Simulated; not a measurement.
# Phonon-limited resistivity of IrPt in the L11 ordering, part 2 of 4

Wanted: the electron–phonon coupling λ, α²F(ω) and the phonon-limited resistivity of IrPt in the L11 ordering, on meshes from cheap to dear.

DFT PBEsol, scalar-relativistic, plane waves, PAW.

So far. Step 2 (Relaxing cell and atoms): The largest force is now zero by symmetry and the largest stress component 0.0038 GPa. The relaxed cell has a = 2.752, c = 13.289 Å (conventional setting).

The structure was built from a prototype and need not be the compound's stable phase.

## (3) Tight relaxation

No force is left; the cell is relaxed once more with another smearing and tight thresholds.

input.yaml

```yaml
crystal:
  lattice:
    - [3.8548850752, 1.9087596794, 1.9087596794]
    - [1.9087596794, 3.8548850752, 1.9087596794]
    - [1.9087596794, 1.9087596794, 3.8548850752]
  atoms:
    - { symbol: Ir, position: [0.0, 0.0, 0.0] }
    - { symbol: Pt, position: [0.5, 0.5, 0.5] }
kpoints:
  mp_grid: { grid: [12, 12, 12] }
hamiltonian:
  xc: pbesol
scf:
  occupations: { method: methfessel_paxton, width: 0.2 }
output:
  forces: true
  stress: true
  eigenvalues: true
relax:
  adjacent_minimum: "off"
  f_tol: 0.001
  max_steps: 60
  cell: { stress_tol: 0.01 }
```

Run with:

```console
dft run input.yaml --threads 4 --pin off --max-ram 8192MiB --backend cpu --events-out ev --progress --plain --runs-dir out
```

Numbers of over 12 decimals in the logs are rounded to 6 here.

The program printed:

```text
[the first part of the log is left out]
  E_xc         = -527.206536
  E_vxc        = -602.592951  (∫ρ·V_xc dr)
  E_paw        = -18404.964066  (= ΣΔE_a)
  E_vpaw       = -525.440181  (= ΣTr[D̂ρ^β])
  E_aug_tail   = 0.000244  (compensation charges beyond the density's cutoff)
  E_ewald      = -5221.676201
  E_core_change = 0.552266  (= ΣΔE_core)
  E_smearing   = 0.001750  (= −TS)
  E_closure    = 0.000000  (closes the sum)
  Σ components = -24182.685373   (vs F -24182.685373, Δ=0.00e0)
[...]
--- Stress (GPa, compression-positive) ---
        0.000284       0.000144       0.000144
        0.000144       0.000284       0.000144
        0.000144       0.000144       0.000284
  P = ⅓ Tr σ = 0.0003 GPa (0.003 kbar)
--- Band table (eV; the first three rows and the last of 189) ---
[...]
--- Relaxed structure (5 steps of the walk, 4 accepted, 1 SCFs on fresh bases) ---
[...]
cell:  # Å, volume = 29.0522 Å³
    - [3.853723, 1.907286, 1.907286]
    - [1.907286, 3.853723, 1.907286]
    - [1.907286, 1.907286, 3.853723]
  atoms:
    - { symbol: Ir, position: [0, 0, 0] }
    - { symbol: Pt, position: [0.500000, 0.500000, 0.500000] }
```

Elapsed: 15 s, on 4 threads of Arm Neoverse N1, shared host; peak memory 0.42 GiB.

Little changed from the start: no atom moved by 0.005 Å and no cell edge by 0.1 %.

Numbers from this step:

```
pressure : 2.84e-4 GPa
```

The largest force is now zero by symmetry and the largest stress component 2.8e-4 GPa, small enough for phonons.

## (4) Lattice stability: q 2×2×2, k 6×6×6

Couplings are defined for a stable lattice alone, so phonons come first.

input.yaml

```yaml
crystal:
  lattice:
    - [3.8537230937, 1.9072864971, 1.9072864971]
    - [1.9072864971, 3.8537230937, 1.9072864971]
    - [1.9072864971, 1.9072864971, 3.8537230937]
  atoms:
    - { symbol: Ir, position: [0.0, 0.0, 0.0] }
    - { symbol: Pt, position: [0.5, 0.5, 0.5] }
kpoints:
  mp_grid: { grid: [6, 6, 6] }
hamiltonian:
  xc: pbesol
scf:
  occupations: { method: methfessel_paxton, width: 0.2 }
output:
  eigenvalues: true
phonons:
  method: dfpt
  qmesh: [2, 2, 2]
  temperatures: { t_max: 1000, t_step: 50 }
  qpath:
    path:
      - [[0.0, 0.0, 0.0], [0.5, 0.5, 0.5], [0.81185693, 0.18814307, 0.5]]
      - [[0.5, -0.18814307, 0.18814307], [0.5, 0.0, 0.0], [0.0, 0.0, 0.0], [0.34407153, -0.34407153, 0.0]]
      - [[0.65592847, 0.0, 0.34407153], [0.5, 0.0, 0.5], [0.0, 0.0, 0.0]]
    npoints: 10
```

The program printed:

```text
[...]
Crystal: 2 atoms, lattice volume = 29.052 Å³
Basis set: ecut = 420 eV, 555 PW (Γ), exchange–correlation on 64×64×64 points (8 copies of the dense FFT grid, shifted against one another)
Bands: 22, of which v1, the nominal top of the filled ones, is band 18 counted from 1 (17 counted from 0)
Symmetry: 12 space group operations
k-points: 32 of 216
[...]
SCF iter   1: F=—  HF=-24182.707413 eV  |F-HF|=—  |Δ(HF+E_count)|=         —  Δρ=1.22e-2  dr2=5.38e-2  ethr=1.77e-3  ⟨swp⟩=4.7  Hψ=2621  notcnv=0
[...]
SCF iter   9: F=-24182.701385 eV  HF=-24182.701385 eV  |F-HF|=7.28e-12  |Δ(HF+E_count)|=  7.28e-12  S|Δr|=    0.00e0  Δρ=1.04e-7  dr2=4.51e-12  ethr=1.00e-12  ⟨swp⟩=5.4  Hψ=2909  notcnv=0
SCF 1 converged in 9 iterations: F = -24182.701385 eV  dr2 = 4.51e-12
[...]
phonons: the bands overlap, so this run is a metal and interpolates without the dipole-dipole term. If the crystal is really an insulator or semiconductor, its LO-TO splitting is missing
NSCF: frozen V_eff on 32 k-points
WARN: eigensolver did not converge in 3 slots of this pass, the one above among them; of largest residual over every band (k=4): 1 band(s) unlocked (lowest unlocked band 21, counted from 0; max residual 1.43e-5 eV among the unlocked bands, 1.43e-5 eV over every band); of lowest unlocked band (k=4): band 21
[...]
DFPT response loops at q = (0, 0, 0) (fractional): preconditioner auto → Kerker (q_TF=auto, 2.814 Å⁻¹) (partly filled bands, converged f_vac=0.000); β = 1.00, the filter's whole step (`scf.mixing.beta` (0.50) is not read by the response loops under this deck's `scf.mixing.preconditioner`; to damp them name `kerker` or `kerker_dos`, under which they read `scf.mixing.beta`, and type it under 1.00, their step now; both keys bind the ground state too); Broyden in place of MSR1
[...]
SCF converged after 9 iterations
Stability not checked: this state was not tested for a lower state beside it, because cold or Methfessel-Paxton smearing, or corrected tetrahedra, fill the levels in a way that the test cannot read (fill_not_monotonic; see scf.lower_state_search)
Free energy (F): -24182.701385 eV
[...]
Internal energy: -24182.699542 eV  (E = F + TS)
E sigma→0 (E₀):  -24182.700925 eV
Entropy (-TS):   -0.001843 eV (-0.922 meV/atom)
Fermi energy:    24.615109 eV
Step filling:    the computed levels leave a gap of 0.0052 eV = 0.0 smearing widths at the electron count; against every level under it full and every level over it empty, smearing changes F+E_penalty+E_count by -0.388 meV and its σ→0 estimate by +0.073 meV
[...]
--- Band table (eV; the first three rows and the last of 32) ---
  k-point 0: bands = [... 14 lower, 20.8233, 23.1449, 23.1449, 24.0022, 25.2027, 25.2027, 31.3703, 38.1587]
  k-point 1: bands = [... 14 lower, 21.3133, 21.7625, 22.6607, 23.4508, 24.7937, 28.0663, 31.4219, 39.3357]
  k-point 2: bands = [... 14 lower, 21.6143, 22.6868, 23.8059, 24.1191, 24.7813, 29.3455, 33.9423, 34.9279]
  k-point 31: bands = [... 14 lower, 21.5796, 21.5796, 22.6338, 22.6338, 23.8447, 23.8447, 38.0088, 38.3821]
--- Phonons (Γ-DFPT): 2 representative perturbations + reference (Σ response iterations 6) ---
  ASR residual: 8.084e-5 → 0.000e0 eV/Å²; symmetrization residual: 9.790e-6 eV/Å²
  ASR residual per site (eV/Å²): 8.08e-5 5.96e-5
  Γ frequencies (cm⁻¹): 0.00 0.00 0.00 111.67 111.67 207.98
--- Phonons (arbitrary-q DFPT): 4 irreducible q on the 2×2×2 mesh ---
  q = [0.0000, 0.0000, 0.0000] (star 1, of the zone-centre solve; hermiticity 2.42e-6, symmetrization 4.26e-13): -0.00 0.00 0.00 111.67 111.67 207.98
  q = [0.0000, 0.0000, -0.5000] (star 3, 4 solved perturbations in 360 linear systems a pass and spin channel, the states on 112 of 216 k-point pairs; hermiticity 1.64e-6, symmetrization 4.34e-7): 109.22 115.06 123.78 144.34 145.33 194.19
[...]
q = [-0.5000, -0.5000, -0.5000] (star 1, 2 solved perturbations on 68 of 216 k-point pairs; hermiticity 3.35e-6, symmetrization 1.68e-6): 69.19 69.19 73.90 73.90 138.91 157.56
  sum rule: each row above includes the acoustic sum rule's correction from the zone centre's row sums; it moved no ω² by more than (0.51 cm⁻¹)²
  mesh force constants: q→R imaginary residual 1.82e-17; ASR residual 8.084e-5 → 0.000e0 eV/Å²; symmetrization residual 7.105e-15 eV/Å²
  interpolated dispersion: 73 rows × 6 modes
  density of states and harmonic sums: on the 26×26×26 q-mesh, interpolated from the force constants of a 2×2×2 supercell (no non-analytic term)
  largest difference from the sums on the solved wave vectors: F 7.74e-2 eV, S 1.10e-4 and C_V 3.23e-5 eV/K
  zero-point energy: 0.047696 eV/cell   skipped modes (ω ≤ 0): 3   left out of the sums: 2.84e-5 of the cell's modes: C_V's classical limit lies that fraction below 3 k_B per atom; for a crystal, a wire or a layer, F and S can be off by more, and a phonons.interpolated_qmesh denser along its periods is the remedy for the sampling
```

Run time: 47 s. Hardware: 4 threads; peak memory 0.61 GiB; 3 min of CPU time.

This step gave:

| Property | Result |
| --- | --- |
| zero point energy | 0.04770 eV/cell |
| share of imaginary modes in the plain interpolation between solved wavevectors | 0 |
| highest frequency, solved or plainly interpolated | 208.9 cm⁻¹ |
| Debye temperature (second moment) | 250 K |

Solved on the 2×2×2 mesh alone; all other wavevectors are interpolated. The phonon branches at the labelled points (cm⁻¹):

| point | branch 1 | branch 2 | branch 3 | branch 4 | branch 5 | branch 6 |
| --- | --- | --- | --- | --- | --- | --- |
| Γ | 0 | 0 | 0 | 112 | 112 | 208 |
| halfway | 36 | 36 | 81 | 100 | 100 | 193 |
| T | 69 | 69 | 74 | 74 | 139 | 158 |
| halfway | 72 | 91 | 115 | 122 | 169 | 170 |
| H2 | 90 | 114 | 130 | 161 | 176 | 188 |
| jump to H0 | 90 | 114 | 130 | 161 | 176 | 188 |
| halfway | 104 | 106 | 141 | 155 | 156 | 188 |
| L | 109 | 115 | 124 | 144 | 145 | 194 |
| halfway | 64 | 81 | 106 | 118 | 152 | 188 |
| Γ | 0 | 0 | 0 | 112 | 112 | 208 |
| halfway | 52 | 103 | 116 | 129 | 160 | 184 |
| S0 | 91 | 121 | 123 | 170 | 171 | 186 |
| jump to S2 | 91 | 121 | 123 | 170 | 171 | 186 |
| halfway | 78 | 106 | 124 | 148 | 182 | 203 |
| F | 68 | 94 | 127 | 136 | 186 | 209 |
| halfway | 54 | 68 | 114 | 124 | 150 | 192 |
| Γ | 0 | 0 | 0 | 112 | 112 | 208 |

The phonon branches as a text plot (rows in cm⁻¹; labels by their first letter):

```
    205 |**                         ******          ******     **
    196 |  *         **     ***    *      *        *      *  **
    187 |           *  ** **   *  *        **     *  ***** **
    178 |   *      *******      **           ***** **     *
    170 |        ***     *      **           **** *        *
    161 |    *****     ****    *            *    * *
    152 |       *     *    *  *   *            **           *
    144 |     **     *     ***             *  *     **
    135 |    *      *   *** * **   *      *  *        *****  *
    126 |         ******     ****   *      ******* ********** *
    118 |        **   **     **  ****** *** **    *        *****
    109 |** *   **  **  ********  *  ****          **           *
    100 |  *       *     **    **          **        *       *
     91 |   *  ** *    **       ** *             **   ****
     83 |  * *** *  ***           *       **   **  *      *   *
     74 |      ** **             *  *         *     **     *
     65 |    *****                **      *  *        *******
     57 |                                *                  ** *
     48 | * *                      ***   *  *                **
     39 |  *                        **     *
     30 |                               * *                   ***
     22 | *                          ** **                     *
     13 |*                            * *                       *
      4 |*                             *
         Γ   T        H|H    L         Γ         S|S   F        Γ
```

Lowest modes at the softest wavevector of the mesh. The modes at q = (0.000, 0.500, 0.500) (shares of kinetic energy by element, %):

| mode | frequency (cm⁻¹) | Ir % | Pt % |
| --- | --- | --- | --- |
| 1 | 68.3 | 64 | 36 |
| 2 | 94.3 | 67 | 33 |
| 3 | 127.3 | 83 | 17 |
| 4 | 136.3 | 33 | 67 |
| 5 | 185.7 | 36 | 64 |
| 6 | 208.9 | 17 | 83 |

Displacements in mode 1 (68.3 cm⁻¹), the largest set to 1, in the home cell:
```
Ir1  1.00 -0.16 -0.16
Pt2 -0.44 -0.44 -0.44
```

Displacements in mode 4 (136.3 cm⁻¹), the largest set to 1, in the home cell:
```
Ir1  0.00 -0.71  0.71
Pt2  0.00 -1.00  1.00
```

Among the solved wavevectors the lowest mode, translations apart, is 68.3 cm⁻¹, so these are real on this k mesh.

## (5) Coupling and resistivity: q 2×2×2, k 6×6×6, scattering 12×12×12

The cheapest meshes give a first estimate and the cost of a run.

Edit input.yaml of step 4 so:

```diff
@@ -26 +26,5 @@
     npoints: 10
+  electrical_resistivity:
+    mesh: [12, 12, 12]
+    temperatures: [20.0, 50.0, 77.0, 100.0, 150.0, 200.0, 300.0, 400.0, 600.0, 800.0]
+  electron_occupations: "off"
```

The program printed:

```text
[...]
Crystal: 2 atoms, lattice volume = 29.052 Å³
Basis set: ecut = 420 eV, 555 PW (Γ), exchange–correlation on 64×64×64 points (8 copies of the dense FFT grid, shifted against one another)
Bands: 22, of which v1, the nominal top of the filled ones, is band 18 counted from 1 (17 counted from 0)
Symmetry: 12 space group operations
k-points: 32 of 216
[...]
SCF iter   1: F=—  HF=-24182.707413 eV  |F-HF|=—  |Δ(HF+E_count)|=         —  Δρ=1.22e-2  dr2=5.38e-2  ethr=1.77e-3  ⟨swp⟩=4.7  Hψ=2621  notcnv=0
[...]
SCF iter   9: F=-24182.701385 eV  HF=-24182.701385 eV  |F-HF|=7.28e-12  |Δ(HF+E_count)|=  7.28e-12  S|Δr|=    0.00e0  Δρ=1.04e-7  dr2=4.51e-12  ethr=1.00e-12  ⟨swp⟩=5.4  Hψ=2909  notcnv=0
SCF 1 converged in 9 iterations: F = -24182.701385 eV  dr2 = 4.51e-12
[...]
SCF iter   1: F=—  HF=-24182.707413 eV  |F-HF|=—  |Δ(HF+E_count)|=         —  Δρ=1.22e-2  dr2=5.38e-2  ethr=1.77e-3  ⟨swp⟩=4.7  Hψ=2621  notcnv=0
[...]
SCF iter   9: F=-24182.701385 eV  HF=-24182.701385 eV  |F-HF|=1.46e-11  |Δ(HF+E_count)|=  7.28e-12  S|Δr|=    0.00e0  Δρ=1.03e-7  dr2=4.48e-12  ethr=1.00e-12  ⟨swp⟩=2.2  Hψ=1406  notcnv=0
SCF 2 converged in 9 iterations: F = -24182.701385 eV  dr2 = 4.48e-12
[...]
SCF converged after 9 iterations
[...]
Free energy (F): -24182.701385 eV
[...]
Internal energy: -24182.699542 eV  (E = F + TS)
E sigma→0 (E₀):  -24182.700925 eV
Entropy (-TS):   -0.001843 eV (-0.922 meV/atom)
Fermi energy:    24.615109 eV
[...]
--- Band table (eV; the first three rows and the last of 32) ---
  k-point 0: bands = [... 14 lower, 20.8233, 23.1449, 23.1449, 24.0022, 25.2027, 25.2027, 31.3703, 38.1587]
  k-point 1: bands = [... 14 lower, 21.3133, 21.7625, 22.6607, 23.4508, 24.7937, 28.0663, 31.4219, 39.3357]
  k-point 2: bands = [... 14 lower, 21.6143, 22.6868, 23.8059, 24.1191, 24.7813, 29.3455, 33.9423, 34.9279]
  k-point 31: bands = [... 14 lower, 21.5796, 21.5796, 22.6338, 22.6338, 23.8447, 23.8447, 38.0088, 38.3821]
[...]
ASR residual: 7.486e-5 → 0.000e0 eV/Å²; symmetrization residual: 8.627e-8 eV/Å²
  ASR residual per site (eV/Å²): 1.30e-5 7.49e-5
  Γ frequencies (cm⁻¹): 0.00 0.00 0.00 111.67 111.67 207.97
--- Phonons (arbitrary-q DFPT): 4 irreducible q on the 2×2×2 mesh ---
[...]
interpolated dispersion: 73 rows × 6 modes
[...]
--- Electrical resistivity: potentials and phonons of a 2×2×2 supercell ---
  scattering by harmonic phonons alone, with no dipole-dipole term; scattering by other electrons, impurities, surfaces and spin disorder is left out, and so is spin–orbit coupling
  the resistivity is that of a variational response, whose dependence on the energy is improved iteratively
  at the Fermi level of each mesh (of a tensor a third of its trace):
           mesh   spin    states/(eV spin)  plasma energy (eV)         λ      λ_tr    ħω_log (meV)
       12×12×12                     1.2200              8.5693    0.5677    0.6811          12.961
          6×6×6                     1.2006              7.7838    0.6452    0.8458          12.832
          3×3×3                     1.1942              8.2423    0.8879    1.1306          13.069
  resistivity on the deck's mesh, µΩ·cm:
     T (K)       trace/3  mesh converged            xx            yy            zz    lowest order   relaxation time
     20.00     2.4654e-2              no     2.4654e-2     2.4654e-2     2.4654e-2       4.9660e-2         2.6562e-2
     50.00     6.7820e-1              no     6.7820e-1     6.7820e-1     6.7820e-1       9.0969e-1         6.5345e-1
     77.00      1.7349e0              no      1.7349e0      1.7349e0      1.7349e0        2.0558e0          1.6472e0
    100.00      2.6727e0              no      2.6727e0      2.6727e0      2.6727e0        3.0483e0          2.5325e0
    150.00      4.6226e0              no      4.6226e0      4.6226e0      4.6226e0        5.1362e0          4.3798e0
    200.00      6.4796e0              no      6.4796e0      6.4797e0      6.4797e0        7.1509e0          6.1414e0
    300.00      1.0083e1              no      1.0083e1      1.0083e1      1.0083e1        1.1084e1          9.5614e0
    400.00      1.3644e1              no      1.3644e1      1.3644e1      1.3644e1        1.4975e1          1.2942e1
    600.00      2.0765e1              no      2.0765e1      2.0765e1      2.0765e1        2.2750e1          1.9710e1
    800.00      2.7891e1              no      2.7891e1      2.7891e1      2.7891e1        3.0529e1          2.6490e1
  mean free path at 20 K (of a tensor a third of its trace): 2546 nm by what each carries, 1780 by the Fermi surface alone
[...]
the resistivity times a path that all electrons share, by the Fermi surface of the deck's mesh alone (a third of the trace): 4.290e-16 Ω·m²
  not converged in the mesh (λ; λ_tr; the resistivity at 20 K by 40.03 %; the resistivity at 50 K by 60.88 %; the resistivity at 77 K by 63.19 %; the resistivity at 100 K by 63.68 %; the resistivity at 150 K by 63.75 %; the resistivity at 200 K by 63.48 %; the resistivity at 300 K by 62.82 %; the resistivity at 400 K by 62.26 %; the resistivity at 600 K by 61.39 %; the resistivity at 800 K by 60.33 %): between neighb [...]
  vibrations of 8 cells: unjudged by the run; compare a larger repeat
  the changes of the potential over all sites missed a rigid shift's by 0.00 % (the site terms' by 0.02 %)
  between the force constants' wavevectors the phonons are obtained by Fourier interpolation alone: phonons.electron_occupations is off
```

Run time: 5 min. Hardware: 4 threads; peak memory 1.2 GiB; 19 min of CPU time.

This step gave:

| Property | Result |
| --- | --- |
| resistivity at 300 K | 10.08 μΩ cm, mean of the axes |
| coupling constant λ | 0.5677 |
| density of states at the Fermi level | 1.22 states/eV a spin and cell |
| log mean phonon energy ħω_log | 12.96 meV |
| transport coupling constant λ_tr | 0.6811, 0.6811, 0.6811 (xx, yy, zz) |
| Drude plasma energy | 8.569, 8.569, 8.569 eV (xx, yy, zz) |
| resistivity times mean free path | 4.29, 4.29, 4.29 × 10⁻¹⁶ Ω m² (xx, yy, zz) |
| second-moment phonon energy ħω₂ | 14.51 meV, from the broadened α²F curve |
| coupling λ by branch | 0.182, 0.111, 0.101, 0.0811, 0.0533, 0.0393 (branches by rank of frequency) |

The Eliashberg function α²F has structure finer than the step of the table below, so its rows give means over 1 meV, whole bins alone (the curve runs from 0.101 to 25.8 meV). Peaks (meV: height): α²F 11.0: 0.292, 14.1: 0.413, 15.7: 0.526, 22.8: 0.226; α²F tr 11.0: 0.419, 14.1: 0.512, 15.7: 0.626, 21.3: 0.248, 22.8: 0.254.

The Eliashberg function α²F by phonon energy; means over each step:

| phonon energy (meV) | α²F | α²F tr |
| --- | --- | --- |
| 1 | 2.9e-5 | 9.3e-6 |
| 2 | 4.4e-4 | 2.2e-4 |
| 3 | 0.00251 | 0.00154 |
| 4 | 0.00603 | 0.00425 |
| 5 | 0.0122 | 0.00975 |
| 6 | 0.0235 | 0.0214 |
| 7 | 0.0440 | 0.0439 |
| 8 | 0.0986 | 0.109 |
| 9 | 0.235 | 0.301 |
| 10 | 0.253 | 0.344 |
| 11 | 0.268 | 0.374 |
| 12 | 0.213 | 0.255 |
| 13 | 0.250 | 0.294 |
| 14 | 0.371 | 0.453 |
| 15 | 0.381 | 0.446 |
| 16 | 0.437 | 0.528 |
| 17 | 0.235 | 0.269 |
| 18 | 0.122 | 0.128 |
| 19 | 0.101 | 0.110 |
| 20 | 0.126 | 0.145 |
| 21 | 0.168 | 0.201 |
| 22 | 0.167 | 0.198 |
| 23 | 0.200 | 0.225 |
| 24 | 0.138 | 0.153 |
| 25 | 0.0504 | 0.0517 |

The crystal's axes do not lie along x, y and z, so these columns mix them; the principal values at 300 K are 7.80, 11.2 and 11.2 μΩ cm. Resistivity, by row:

| T (K) | ρ_xx (μΩ cm) | ρ_yy | ρ_zz | ρ by Ziman's lowest order, mean | ρ by relaxation times, mean | within 2 % of the coarser mesh |
| --- | --- | --- | --- | --- | --- | --- |
| 20 | 0.02465 | 0.02465 | 0.02465 | 0.04966 | 0.02656 | no |
| 50 | 0.6782 | 0.6782 | 0.6782 | 0.9097 | 0.6535 | no |
| 77 | 1.735 | 1.735 | 1.735 | 2.056 | 1.647 | no |
| 100 | 2.673 | 2.673 | 2.673 | 3.048 | 2.532 | no |
| 150 | 4.623 | 4.623 | 4.623 | 5.136 | 4.38 | no |
| 200 | 6.48 | 6.48 | 6.48 | 7.151 | 6.141 | no |
| 300 | 10.08 | 10.08 | 10.08 | 11.08 | 9.561 | no |
| 400 | 13.64 | 13.64 | 13.64 | 14.98 | 12.94 | no |
| 600 | 20.76 | 20.76 | 20.76 | 22.75 | 19.71 | no |
| 800 | 27.89 | 27.89 | 27.89 | 30.53 | 26.49 | no |

The crystal's axes are tilted against x, y and z, so components by x, y and z mix them. Some states were left unconverged by the eigensolver. By its own test the run is not converged in the mesh. λ = 0.568 and 10.1 μΩ cm at 300 K. The run's own test puts 63 % between its two finest meshes on the component of the resistivity at 300 K that moves most, so it is not converged. By the run's own test λ moves by 14 % between its two finest scattering meshes.

(Part 2 of 4 ends here.)

[Logs are printed without paths, hosts, clocks, repeated set-up lines and the standing remarks that a program may print on its own settings, such as how far it seeks lower states.]

[Hosts, paths, dates, database ids (printed as entryN), source tags and the programs' standing remarks are cut or masked in the printed files.]
